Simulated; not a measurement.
# SiC (F-43m): C_i (6-fold void), q = 0

Aim: the structure, spin and electronic states of C_i (6-fold void) in SiC (F-43m) with charge 0. The model is a cell of 54 host atoms with 1 C put in.

Calculated with an electronic-structure code; plane-wave PAW DFT, r2SCAN; relaxation and single points of a defect supercell.

## 1. The starting structure

The cell holds 55 atoms: 27 Si and 28 C. Its edges and angles: a = 9.242 Å, b = 9.242 Å, c = 9.242 Å, α = 60.0°, β = 60.0°, γ = 60.0°. It derives from SiC (space group F-43m). Nearest the centre at fractional (0.208, 0.208, 0.708): C55 at 0.00 Å, C6 at 1.81 Å, Si23 at 1.81 Å, Si11 at 1.81 Å, C24 at 1.81 Å, C12 at 1.81 Å, Si29 at 1.81 Å, C10 at 2.83 Å.

Screening for the image-charge correction: ε∞ = 7.01, ε0 = 10.34, computed on the host (DFPT, PBEsol, on the LDA cell), and a cell off the functional's own equilibrium shifts the ionic part.

The cell's shortest repeat is 9.2 Å.

## 2. Relaxing the atoms, r2SCAN

Each atom starts 0.05 Å or so off its site in a random direction: a symmetric start keeps its symmetry, and would miss off-centre moves and Jahn–Teller distortions. Forces are taken on a 2×2×2 shifted mesh.

Input file q0.relax/input.yaml:

```yaml
crystal:
  lattice:
    - [0.0, 6.53484224, 6.53484224]
    - [6.53484224, 0.0, 6.53484224]
    - [6.53484224, 6.53484224, 0.0]
  atoms:
    - { symbol: Si, position: [0.0, 0.0, 0.0] }
    - { symbol: C, position: [0.08333333, 0.08333333, 0.08333333] }
    - { symbol: Si, position: [0.0, 0.0, 0.33333333] }
    - { symbol: C, position: [0.08333333, 0.08333333, 0.41666667] }
    - { symbol: Si, position: [0.0, 0.0, 0.66666667] }
    - { symbol: C, position: [0.08333333, 0.08333333, 0.75] }
    - { symbol: Si, position: [0.0, 0.33333333, 0.0] }
    - { symbol: C, position: [0.08333333, 0.41666667, 0.08333333] }
    - { symbol: Si, position: [0.0, 0.33333333, 0.33333333] }
    - { symbol: C, position: [0.08333333, 0.41666667, 0.41666667] }
    - { symbol: Si, position: [0.0, 0.33333333, 0.66666667] }
    - { symbol: C, position: [0.08333333, 0.41666667, 0.75] }
    - { symbol: Si, position: [0.0, 0.66666667, 0.0] }
    - { symbol: C, position: [0.08333333, 0.75, 0.08333333] }
    - { symbol: Si, position: [0.0, 0.66666667, 0.33333333] }
    - { symbol: C, position: [0.08333333, 0.75, 0.41666667] }
    - { symbol: Si, position: [0.0, 0.66666667, 0.66666667] }
    - { symbol: C, position: [0.08333333, 0.75, 0.75] }
    - { symbol: Si, position: [0.33333333, 0.0, 0.0] }
    - { symbol: C, position: [0.41666667, 0.08333333, 0.08333333] }
    - { symbol: Si, position: [0.33333333, 0.0, 0.33333333] }
    - { symbol: C, position: [0.41666667, 0.08333333, 0.41666667] }
    - { symbol: Si, position: [0.33333333, 0.0, 0.66666667] }
    - { symbol: C, position: [0.41666667, 0.08333333, 0.75] }
    - { symbol: Si, position: [0.33333333, 0.33333333, 0.0] }
    - { symbol: C, position: [0.41666667, 0.41666667, 0.08333333] }
    - { symbol: Si, position: [0.33333333, 0.33333333, 0.33333333] }
    - { symbol: C, position: [0.41666667, 0.41666667, 0.41666667] }
    - { symbol: Si, position: [0.33333333, 0.33333333, 0.66666667] }
    - { symbol: C, position: [0.41666667, 0.41666667, 0.75] }
    - { symbol: Si, position: [0.33333333, 0.66666667, 0.0] }
    - { symbol: C, position: [0.41666667, 0.75, 0.08333333] }
    - { symbol: Si, position: [0.33333333, 0.66666667, 0.33333333] }
    - { symbol: C, position: [0.41666667, 0.75, 0.41666667] }
    - { symbol: Si, position: [0.33333333, 0.66666667, 0.66666667] }
    - { symbol: C, position: [0.41666667, 0.75, 0.75] }
    - { symbol: Si, position: [0.66666667, 0.0, 0.0] }
    - { symbol: C, position: [0.75, 0.08333333, 0.08333333] }
    - { symbol: Si, position: [0.66666667, 0.0, 0.33333333] }
    - { symbol: C, position: [0.75, 0.08333333, 0.41666667] }
    - { symbol: Si, position: [0.66666667, 0.0, 0.66666667] }
    - { symbol: C, position: [0.75, 0.08333333, 0.75] }
    - { symbol: Si, position: [0.66666667, 0.33333333, 0.0] }
    - { symbol: C, position: [0.75, 0.41666667, 0.08333333] }
    - { symbol: Si, position: [0.66666667, 0.33333333, 0.33333333] }
    - { symbol: C, position: [0.75, 0.41666667, 0.41666667] }
    - { symbol: Si, position: [0.66666667, 0.33333333, 0.66666667] }
    - { symbol: C, position: [0.75, 0.41666667, 0.75] }
    - { symbol: Si, position: [0.66666667, 0.66666667, 0.0] }
    - { symbol: C, position: [0.75, 0.75, 0.08333333] }
    - { symbol: Si, position: [0.66666667, 0.66666667, 0.33333333] }
    - { symbol: C, position: [0.75, 0.75, 0.41666667] }
    - { symbol: Si, position: [0.66666667, 0.66666667, 0.66666667] }
    - { symbol: C, position: [0.75, 0.75, 0.75] }
    - { symbol: C, position: [0.208333, 0.208333, 0.708333] }
  host:
    repeats: [3, 3, 3]
    atoms:
      - { symbol: Si, position: [0.0, 0.0, 0.0] }
      - { symbol: C, position: [0.25, 0.25, 0.25] }
basis:
  ecutwfc: 500
  xc_grid: 2
hamiltonian:
  xc: r2scan
kpoints:
  mp_grid: { grid: [2, 2, 2], shift: [0.5, 0.5, 0.5] }
scf:
  occupations: { method: fixed }
  max_iter: 60
output:
  forces: true
  charged_corrections:
    epsilon: 7.01
    static_epsilon: 10.34
    defect_position: [0.208333, 0.208333, 0.708333]
relax:
  f_tol: 0.02
  max_steps: 80
  random_displacement: { amplitude: 0.05, seed: 6891 }
checkpoint:
  write: "../q0.relax.run"
  compress: false
  write_wavefunctions: true
  write_every: 100000
```

Command:

```sh
> dft run input.yaml --threads 4 --pin off --max-ram 7536MiB --backend cpu --events-out ev --progress --plain --runs-dir out
```

Numbers of over 12 decimals in the logs are rounded to 6 here.

Log:

```text
[... repeated set-up lines and file paths are left out, and long positions are rounded to six places ...]
Engine: dft, aarch64-unknown-linux-gnu
Pseudopotentials: kind: paw
Pseudopotential: Si, paw, valence charge 4, recommended cutoff 500 eV (meta_gga), Si.paw
Pseudopotential: C, paw, valence charge 4, recommended cutoff 500 eV (meta_gga), C.paw
Functional definition: r2SCAN
  parameter k0 = 0.174
  parameter k1 = 0.065
  parameter a1 = 4.9479
  exchange = r2scan_x(k0 = k0, k1 = k1, a1 = a1)
  correlation = r2scan_c
Crystal: 55 atoms, lattice volume = 558.130 Å³
Basis set: ecut = 500 eV, 14163 PW (Γ), exchange–correlation on 144×144×144 points (8 copies of the dense FFT grid, shifted against one another)
Bands: 165, of which v1, the nominal top of the filled ones, is band 110 counted from 1 (109 counted from 0)
Symmetry: 1 space group operations
k-points: 4 of 8 (time reversal used)
Non-local potential: Si, projectors of the file, l = 0: 2, l = 1: 2, l = 2: 2
Non-local potential: C, projectors of the file, l = 0: 2, l = 1: 2, l = 2: 1
PAW form: soft (Blöchl's): semilocal exchange-correlation on the pseudo side does not see the compensation charge
PAW frozen core: Si, regenerated for the run's functional (the file was generated under x = pbe(κ = 0.804, μ = 0.219515), c = pbe(β = 0.066725))
PAW frozen core: C, regenerated for the run's functional (the file was generated under x = pbe(κ = 0.804, μ = 0.219515), c = pbe(β = 0.066725))
PAW one-centre angular grid: Si, 302 points (default); XC on 160 Gauss nodes
PAW one-centre angular grid: C, 302 points (default); XC on 239 of its mesh's 2573 points in the sphere
Initial density: superposition of atomic densities (neutral atoms: chi_scale 0, normalization atom), corrected by the library's trained network
Initial wavefunctions: pseudopotential atomic-orbital guess
Functional: x = r2scan, c = r2scan; τ floored in thin density (d = 2e-4 eV/Å³)
SCF iter   1: F=—  HF=-24303.816892 eV  |F-HF|=—  |Δ(HF+E_count)|=         —  Δρ=8.57e-3  dr2=3.54e-1  dr2_τ=5.37e0  ethr=1.77e-3  ⟨swp⟩=5.0  Hψ=2351  notcnv=0  defer=212
preconditioner: auto → Resta (q_TF=auto, 2.336 Å⁻¹)  ε∞=4.3  [insulator: Δε(μ)=0.320 eV  Ē_g=12.823 eV  n_scr=112 (ndim 8)  ℏωp=23.3 eV  f_vac=0.000  ε∞_Penn≈4.3]
SCF iter   2: F=—  HF=-24305.016976 eV  |F-HF|=—  |Δ(HF+E_count)|=    1.20e0  Δρ=5.34e-3  dr2=1.06e-1  dr2_τ=2.09e-3  ethr=1.61e-4  ⟨swp⟩=3.0  Hψ=1146  notcnv=0  defer=212
SCF iter   3: F=—  HF=-24305.005539 eV  |F-HF|=—  |Δ(HF+E_count)|=   1.14e-2  Δρ=1.14e-3  dr2=9.13e-3  dr2_τ=1.52e-3  ethr=4.83e-5  ⟨swp⟩=2.0  Hψ=914  notcnv=0  defer=212
SCF iter   4: F=—  HF=-24305.003991 eV  |F-HF|=—  |Δ(HF+E_count)|=   1.55e-3  Δρ=3.32e-4  dr2=6.61e-4  dr2_τ=6.66e-5  ethr=4.15e-6  ⟨swp⟩=3.0  Hψ=918  notcnv=0  defer=212
SCF iter   5: F=—  HF=-24305.004029 eV  |F-HF|=—  |Δ(HF+E_count)|=   3.78e-5  Δρ=1.12e-4  dr2=1.03e-4  dr2_τ=8.34e-6  ethr=3.01e-7  ⟨swp⟩=2.0  Hψ=910  notcnv=0  defer=212
SCF iter   6: F=—  HF=-24305.004031 eV  |F-HF|=—  |Δ(HF+E_count)|=   2.28e-6  Δρ=4.18e-5  dr2=1.18e-5  dr2_τ=8.64e-7  ethr=4.66e-8  ⟨swp⟩=2.0  Hψ=848  notcnv=0  defer=212
SCF iter   7: F=-24305.004033 eV  HF=-24305.004034 eV  |F-HF|=7.67e-7  |Δ(HF+E_count)|=   2.52e-6  Δρ=1.44e-5  dr2=1.72e-6  dr2_τ=1.40e-7  ethr=4.55e-9  ⟨swp⟩=4.0  Hψ=1888  notcnv=0
SCF 1 converged in 7 iterations: F = -24305.004033 eV  dr2 = 1.72e-6
  greatest PAW one-centre occupation: 0.765 electrons in one spin orbital (limit 2), on the C atom at site 54 (counted from 0), in its partial waves of l = 0
relax step   1: F+E_penalty+E_count = -24305.00403297 eV  Δ(F+E_penalty+E_count) = +0.000e0 eV  max|allowed force component| = 5.059e0 eV/Å  Δτ_max = 0.0000 Å  (7 SCF iters, dr2 threshold 1.00e-5 eV, accepted)
[... the SCF cycles and remarks between the steps are left out from here to the last step ...]
relax step   2: F+E_penalty+E_count = -24307.01115542 eV  Δ(F+E_penalty+E_count) = -2.007e0 eV  max|allowed force component| = 2.948e0 eV/Å  Δτ_max = 0.0624 Å  (6 SCF iters, dr2 threshold 1.00e-4 eV, accepted)
relax step   3: F+E_penalty+E_count = -24307.88131662 eV  Δ(F+E_penalty+E_count) = -8.702e-1 eV  max|allowed force component| = 8.271e-1 eV/Å  Δτ_max = 0.2000 Å  (6 SCF iters, dr2 threshold 1.00e-4 eV, accepted)
relax step   4: F+E_penalty+E_count = -24308.09725203 eV  Δ(F+E_penalty+E_count) = -2.159e-1 eV  max|allowed force component| = 1.122e0 eV/Å  Δτ_max = 0.0682 Å  (5 SCF iters, dr2 threshold 5.38e-5 eV, accepted)
relax step   5: F+E_penalty+E_count = -24308.56029080 eV  Δ(F+E_penalty+E_count) = -4.630e-1 eV  max|allowed force component| = 1.196e0 eV/Å  Δτ_max = 0.2000 Å  (6 SCF iters, dr2 threshold 9.92e-5 eV, accepted)
relax step   6: F+E_penalty+E_count = -24308.61091025 eV  Δ(F+E_penalty+E_count) = -5.062e-2 eV  max|allowed force component| = 3.249e0 eV/Å  Δτ_max = 0.1960 Å  (6 SCF iters, dr2 threshold 1.00e-4 eV, accepted)
relax step   7: F+E_penalty+E_count = -24309.36860877 eV  Δ(F+E_penalty+E_count) = -7.577e-1 eV  max|allowed force component| = 2.473e0 eV/Å  Δτ_max = 0.2000 Å  (7 SCF iters, dr2 threshold 1.00e-4 eV, accepted)
relax step   8: F+E_penalty+E_count = -24309.94729689 eV  Δ(F+E_penalty+E_count) = -5.787e-1 eV  max|allowed force component| = 1.215e0 eV/Å  Δτ_max = 0.1964 Å  (7 SCF iters, dr2 threshold 1.00e-4 eV, accepted)
relax step   9: F+E_penalty+E_count = -24310.19116462 eV  Δ(F+E_penalty+E_count) = -2.439e-1 eV  max|allowed force component| = 5.134e-1 eV/Å  Δτ_max = 0.2000 Å  (6 SCF iters, dr2 threshold 1.00e-4 eV, accepted)
relax step  10: F+E_penalty+E_count = -24310.20750166 eV  Δ(F+E_penalty+E_count) = -1.634e-2 eV  max|allowed force component| = 2.343e-1 eV/Å  Δτ_max = 0.0767 Å  (6 SCF iters, dr2 threshold 4.70e-5 eV, accepted)
relax step  11: F+E_penalty+E_count = -24310.20369160 eV  Δ(F+E_penalty+E_count) = +3.810e-3 eV  max|allowed force component| = 2.164e-1 eV/Å  Δτ_max = 0.0910 Å  (6 SCF iters, dr2 threshold 9.80e-6 eV, rejected (line search))
relax step  12: F+E_penalty+E_count = -24310.21744897 eV  Δ(F+E_penalty+E_count) = -9.947e-3 eV  max|allowed force component| = 2.461e-1 eV/Å  Δτ_max = 0.0450 Å  (8 SCF iters, accepted)
relax step  13: F+E_penalty+E_count = -24310.22328274 eV  Δ(F+E_penalty+E_count) = -5.834e-3 eV  max|allowed force component| = 1.619e-1 eV/Å  Δτ_max = 0.0361 Å  (5 SCF iters, dr2 threshold 1.26e-5 eV, accepted)
relax step  14: F+E_penalty+E_count = -24310.25847207 eV  Δ(F+E_penalty+E_count) = -3.519e-2 eV  max|allowed force component| = 4.439e-1 eV/Å  Δτ_max = 0.1467 Å  (6 SCF iters, dr2 threshold 1.13e-5 eV, accepted)
relax step  15: F+E_penalty+E_count = -24310.35956146 eV  Δ(F+E_penalty+E_count) = -1.011e-1 eV  max|allowed force component| = 1.108e0 eV/Å  Δτ_max = 0.1616 Å  (6 SCF iters, dr2 threshold 8.53e-5 eV, accepted)
relax step  16: F+E_penalty+E_count = -24310.41737832 eV  Δ(F+E_penalty+E_count) = -5.782e-2 eV  max|allowed force component| = 2.016e0 eV/Å  Δτ_max = 0.1987 Å  (6 SCF iters, dr2 threshold 1.00e-4 eV, accepted)
relax step  17: F+E_penalty+E_count = -24310.56088024 eV  Δ(F+E_penalty+E_count) = -1.435e-1 eV  max|allowed force component| = 1.291e0 eV/Å  Δτ_max = 0.1428 Å  (5 SCF iters, dr2 threshold 1.00e-4 eV, accepted)
relax step  18: F+E_penalty+E_count = -24310.58981444 eV  Δ(F+E_penalty+E_count) = -2.893e-2 eV  max|allowed force component| = 4.319e-1 eV/Å  Δτ_max = 0.1119 Å  (5 SCF iters, dr2 threshold 1.00e-4 eV, accepted)
relax step  19: F+E_penalty+E_count = -24310.61738582 eV  Δ(F+E_penalty+E_count) = -2.757e-2 eV  max|allowed force component| = 2.343e-1 eV/Å  Δτ_max = 0.0326 Å  (5 SCF iters, dr2 threshold 2.09e-5 eV, accepted)
relax step  20: F+E_penalty+E_count = -24310.62135115 eV  Δ(F+E_penalty+E_count) = -3.965e-3 eV  max|allowed force component| = 2.133e-1 eV/Å  Δτ_max = 0.0172 Å  (4 SCF iters, dr2 threshold 6.15e-6 eV, accepted)
relax step  21: F+E_penalty+E_count = -24310.62324333 eV  Δ(F+E_penalty+E_count) = -1.892e-3 eV  max|allowed force component| = 6.981e-2 eV/Å  Δτ_max = 0.0184 Å  (4 SCF iters, dr2 threshold 1.34e-5 eV, accepted)
relax step  22: F+E_penalty+E_count = -24310.62332294 eV  Δ(F+E_penalty+E_count) = -7.960e-5 eV  max|allowed force component| = 5.933e-2 eV/Å  Δτ_max = 0.0086 Å  (5 SCF iters, dr2 threshold 5.22e-7 eV, accepted)
SCF iter   1: F=—  HF=-24310.623920 eV  |F-HF|=—  |Δ(HF+E_count)|=         —  Δρ=3.42e-4  dr2=4.79e-4  dr2_τ=3.05e-4  ethr=1.63e-6  ⟨swp⟩=5.0  Hψ=1315  notcnv=0  defer=212
SCF iter   2: F=—  HF=-24310.623890 eV  |F-HF|=—  |Δ(HF+E_count)|=   2.99e-5  Δρ=1.69e-4  dr2=1.04e-4  dr2_τ=1.63e-6  ethr=2.18e-7  ⟨swp⟩=2.0  Hψ=1132  notcnv=0  defer=195
SCF iter   3: F=—  HF=-24310.623888 eV  |F-HF|=—  |Δ(HF+E_count)|=   2.78e-6  Δρ=2.28e-5  dr2=1.83e-6  dr2_τ=3.33e-7  ethr=4.73e-8  ⟨swp⟩=2.0  Hψ=905  notcnv=0  defer=195
SCF iter   4: F=—  HF=-24310.623628 eV  |F-HF|=—  |Δ(HF+E_count)|=   2.60e-4  Δρ=8.06e-6  dr2=2.67e-7  dr2_τ=2.65e-8  ethr=8.32e-10  ⟨swp⟩=2.0  Hψ=905  notcnv=0  defer=195
SCF iter   5: F=-24310.623628 eV  HF=-24310.623628 eV  |F-HF|=6.52e-9  |Δ(HF+E_count)|=   9.51e-8  Δρ=1.91e-6  dr2=2.32e-8  dr2_τ=2.69e-9  ethr=4.55e-11  ⟨swp⟩=4.5  Hψ=2111  notcnv=0
SCF 23 converged in 5 iterations: F = -24310.623628 eV  dr2 = 2.32e-8
relax step  23: F+E_penalty+E_count = -24310.62362792 eV  Δ(F+E_penalty+E_count) = -3.050e-4 eV  max|allowed force component| = 1.128e-2 eV/Å  Δτ_max = 0.0041 Å  (5 SCF iters, accepted)
NSCF: frozen V_eff on 4 k-points
the band table was solved once a step of the walk had ended and its energy, with any forces and stress, was formed, with the checks that follow a solve (3704 applications of the Hamiltonian). They found nothing against the state; [...]
iter 1 solved again at ethr=1.06e-11 eV; its pass at ethr=3.10e-3 eV (dr2=2.32e-8 eV) is discarded
SCF iter   1: F=—  HF=-24310.623628 eV  |F-HF|=—  |Δ(HF+E_count)|=         —  Δρ=1.91e-6  dr2=2.33e-8  dr2_τ=2.69e-9  ethr=1.06e-11  ⟨swp⟩=1.0  Hψ=1836  notcnv=0
SCF iter   2: F=-24310.623628 eV  HF=-24310.623628 eV  |F-HF|=2.27e-9  |Δ(HF+E_count)|=  9.28e-10  Δρ=9.48e-7  dr2=3.69e-9  dr2_τ=3.27e-10  ethr=1.06e-11  ⟨swp⟩=4.0  Hψ=1574  notcnv=0
SCF 24 converged in 2 iterations: F = -24310.623628 eV  dr2 = 3.69e-9
NSCF: frozen V_eff on 4 k-points
the band table was solved once a step of the walk had ended and its energy, with any forces and stress, was formed, with the checks that follow a solve (2368 applications of the Hamiltonian). They found nothing against the state; [...]
SCF converged after 2 iterations
Free energy (F): -24310.623628 eV
Harris-Foulkes:  -24310.623628 eV  (|F-HF|=2.27e-9)
Internal energy: -24310.623628 eV  (E = F + TS)
E sigma→0 (E₀):  -24310.623628 eV
Fermi energy:    10.979371 eV
--- Per-component energies (eV) ---
  E_band       = 720.476509
  E_kinetic    = 3786.031595
  E_local      = -2927.377997  (includes V_loc(G=0)·N_el)
  E_nonlocal   = 1393.556517
  E_hartree    = 923.258955
  E_xc         = -2790.483248
  E_vxc        = -3278.146929  (∫ρ·V_xc dr)
  E_paw        = -16849.920497  (= ΣΔE_a)
  E_vpaw       = -254.718500  (= ΣTr[D̂ρ^β])
  E_aug_tail   = 0.000228  (compensation charges beyond the density's cutoff)
  E_vtau       = 154.613666  (kinetic-family band-sum trace: ∫τ·v_τ [+ j·A + Jᵃ·Aᵃ] dr)
  E_ewald      = -7842.931826
  E_core_change = -2.757355  (= ΣΔE_core)
  E_smearing   = -0.000000  (= −TS)
  E_closure    = 0.000000  (closes the sum)
  Σ components = -24310.623628   (vs F -24310.623628, Δ=0.00e0)
--- Forces (eV/Å), atoms counted from 1 ---
  atom   1  Si    -0.00115667    -0.00083988     0.00251768
  atom   2  C      0.00225975    -0.00015200     0.00117387
  [... 3 atoms left out ...]
  atom   6  C     -0.00383853    -0.00118786    -0.00200597
  [... 3 atoms left out ...]
  atom  10  C      0.00114519     0.00061734     0.00079805
  atom  11  Si    -0.00172199     0.00007730    -0.00189380
  atom  12  C     -0.00161869     0.00131925    -0.00136847
  [... 9 atoms left out ...]
  atom  22  C     -0.00061389    -0.00084087    -0.00230446
  atom  23  Si     0.00423499     0.00018002     0.00722539
  atom  24  C     -0.00430265    -0.00108105     0.01126693
  [... 2 atoms left out ...]
  atom  27  Si    -0.00209421     0.00031899    -0.00191014
  [... 1 atom left out ...]
  atom  29  Si     0.00214514     0.00207110     0.00127442
  [... 25 atoms left out ...]
  atom  55  C     -0.00674266     0.00355095    -0.00319208
  max |Σ_I F_I| component: 7.73e-3 eV/Å
--- Band table (eV) ---
  k-point 0: bands = ["-7.3152", "-6.2603", "-5.4355", "-4.9379", [... 157 left out ...] "18.3643", "18.3994", "18.5776", "18.6377"]
  k-point 1: bands = ["-7.2482", "-6.1179", "-5.7331", "-5.4113", [... 157 left out ...] "18.1790", "18.1981", "18.3650", "18.4297"]
  [... further k-points left out ...]
--- Relaxed structure (23 steps of the walk, 22 accepted, 0 SCFs on fresh bases) ---
  F+E_penalty+E_count = -24310.62362792 eV   max|allowed force component| = 1.128e-2 eV/Å
  atoms:
    - { symbol: Si, position: [-0.007272, 0.003582, 0.000607] }
    - { symbol: C, position: [0.072223, 0.085532, 0.088908] }
    [... 3 atoms left out ...]
    - { symbol: C, position: [0.074305, 0.087628, 0.749801] }
    [... 3 atoms left out ...]
    - { symbol: C, position: [0.078522, 0.419548, 0.414713] }
    - { symbol: Si, position: [-0.007081, 0.337378, 0.664710] }
    - { symbol: C, position: [0.074279, 0.420695, 0.749736] }
    [... 9 atoms left out ...]
    - { symbol: C, position: [0.412985, 0.086428, 0.414605] }
    - { symbol: Si, position: [0.318433, 0.005476, 0.661021] }
    - { symbol: C, position: [0.509034, 0.016070, 0.790200] }
    [... 2 atoms left out ...]
    - { symbol: Si, position: [0.328557, 0.336792, 0.330288] }
    [... 1 atom left out ...]
    - { symbol: Si, position: [0.318275, 0.347958, 0.660735] }
    [... 25 atoms left out ...]
    - { symbol: C, position: [0.348613, 0.109659, 0.765768] }
```

Wall time 7.3 min (4 threads of Arm Neoverse V2, shared host); peak memory 2.8 GiB.

The steps of the relaxation (22 of 23):

```tsv
step	energy less that of the first step (eV)	largest force component (eV/Å)
1	0.0000	5.0587
2	-2.0071	2.9477
3	-2.8773	0.8271
4	-3.0932	1.1223
5	-3.5563	1.1956
6	-3.6069	3.2488
7	-4.3646	2.4727
8	-4.9433	1.2155
9	-5.1871	0.5134
10	-5.2035	0.2343
11	-5.1997	0.2164
13	-5.2192	0.1619
14	-5.2544	0.4439
15	-5.3555	1.1084
16	-5.4133	2.0158
17	-5.5568	1.2907
18	-5.5858	0.4319
19	-5.6134	0.2343
20	-5.6173	0.2133
21	-5.6192	0.0698
22	-5.6193	0.0593
23	-5.6196	0.0113
```

Relaxation step 11 was tried and not accepted.

The atoms that moved most (Å, from the sites as typed, ahead of the random displacement, the mean shift of all atoms taken out):

```tsv
atom	dx	dy	dz	length
C55	-0.262	1.293	0.271	1.347
C24	-0.169	0.868	0.163	0.899
Si41	-0.246	0.210	0.241	0.403
Si29	0.064	-0.136	-0.004	0.150
Si23	0.006	-0.133	-0.062	0.147
C54	-0.092	0.029	-0.009	0.097
Si19	0.066	-0.014	-0.066	0.094
C42	0.009	0.026	0.088	0.092
```

The largest force component ends at 0.0113 eV/Å, within the tolerance of 0.02 eV/Å. The energy fell by 5.62 eV, counted from the randomly displaced start.

Neighbours of C55 at the end:

```tsv
atom	distance (Å)
C24	1.362
Si29	1.841
Si23	1.847
Si19	1.883
C12	2.716
C6	2.722
C2	2.787
Si41	2.806
```

Among the bonds that opened: C24–Si29 1.89 to 2.64 Å; C24–Si23 1.89 to 2.63 Å.

Among the atoms that came to bonding distance: Si19–C55 1.88 Å (from 2.83); C24–C55 1.36 Å (from 1.81).

(Part 1 of 2 ends here.)

[Logs are printed without paths, hosts, clocks, repeated set-up lines and the standing remarks that a program may print on its own settings, such as how far it seeks lower states.]

[Hosts, paths, dates, database ids (printed as entryN), source tags and the programs' standing remarks are cut or masked in the printed files.]

[A defect's name tells the site on which it was built; relaxed atoms can leave that site.]

[For some hosts the program warned that the k-mesh of the response run may be too coarse for force constants and the static dielectric constant; such warnings are not shown here.]
